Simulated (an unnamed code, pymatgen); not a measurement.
**Powder indexing, worked**

A single-phase powder gives the lines below with neutrons of λ = 1.622 Å. It contains Cu, S and Na.

Simulated with pymatgen: kinematic powder neutron diffraction, constant wavelength, bound coherent scattering lengths of natural elements, Lorentz factor 1/(sin² θ cos θ), nuclear scattering alone; no thermal factor. In this Laue class inequivalent planes fall at the same angle; a line is named by one strong member, which may differ between radiations. Listed are lines of intensity 1 or more between 10° and 110°, the first 28.

```tsv
2θ (°)	I
14.223	28.6
28.672	9.9
31.594	5.7
32.695	15.7
36.804	100.0
46.505	17.1
50.417	45.7
55.559	53.1
57.663	12.8
59.030	14.4
59.367	8.0
63.701	13.7
63.708	14.9
65.333	1.7
65.976	4.8
68.516	36.1
75.295	8.3
76.488	3.6
78.302	24.3
79.187	16.1
85.403	9.0
85.694	30.3
89.506	9.2
90.960	8.7
90.980	2.3
91.565	6.7
93.910	51.9
95.944	6.7
```

**Task.** Index the lines, give the cell and say what the absences tell of the space group.

A cell with hexagonal axes accounts for every line: 1/d² = 4(h² + hk + k²)/(3a²) + l²/c². Least squares over the listed lines gives 4/(3a²) = 0.110088 and 1/c² = 0.002589 Å⁻².

| 2θ (°) | 1/d² obs | hkl | 1/d² calc |
| --- | --- | --- | --- |
| 14.223 | 0.02330 | 003 | 0.02330 |
| 28.672 | 0.09322 | 006 | 0.09321 |
| 31.594 | 0.11268 | 101 | 0.11268 |
| 32.695 | 0.12045 | 012 | 0.12044 |
| 36.804 | 0.15152 | 104 | 0.15152 |
| 46.505 | 0.23696 | 107 | 0.23696 |
| 50.417 | 0.27580 | 018 | 0.27580 |
| 55.559 | 0.33026 | 110 | 0.33026 |
| 57.663 | 0.35357 | 113 | 0.35357 |
| 59.030 | 0.36901 | 1 0 10 | 0.36901 |
| 59.367 | 0.37285 | 0 0 12 | 0.37285 |
| 63.701 | 0.42339 | 0 1 11 | 0.42339 |
| 63.708 | 0.42347 | 116 | 0.42348 |
| 65.333 | 0.44294 | 021 | 0.44294 |

(The table shows the first 14 lines; the rest index alike.) Cell: a = 3.4802 Å, c = 19.6522 Å; volume 206.1 Å³.

All indices obey -h+k+l=3n, so the lattice is rhombohedrally centred (R). The space group sets no further condition on zones or rows. Absences alone leave R3, R-3, R32, R3m and R-3m; intensities must choose among them.

The lines alone don't give the cell's content. In the model, 3 formula units of NaCuS2 fill the cell, 17.2 Å³ a site, density 3.64 g/cm³.

Structure used (NaCuS₂, R-3m (no. 166)):

| site | atom | x | y | z |
| --- | --- | --- | --- | --- |
| 3a | Cu | 0 | 0 | 0 |
| 6c | S | 1/3 | 2/3 | 0.9358 |
| 3b | Na | 2/3 | 1/3 | 5/6 |

A made-up structure: cell and coordinates come from a PBEsol relaxation of a made-up starting structure.

What the underlying runs cost (NaCuS2), all on 4 threads of Arm Neoverse V2, shared host:

| program | run | level | atoms | k-mesh | cutoff | wall time |
| --- | --- | --- | --- | --- | --- | --- |
| pymatgen | neutron powder pattern | – | – | – | – | 0.95 s |
| unnamed code | cell relaxation | PBEsol, spin-polarised | 4 | 9×9×9 | 420 eV | 27 s |

[Logs are printed without paths, hosts, clocks, repeated set-up lines and the standing remarks that a program may print on its own settings, such as how far it seeks lower states.]

[A formula made up here can match a known compound.]
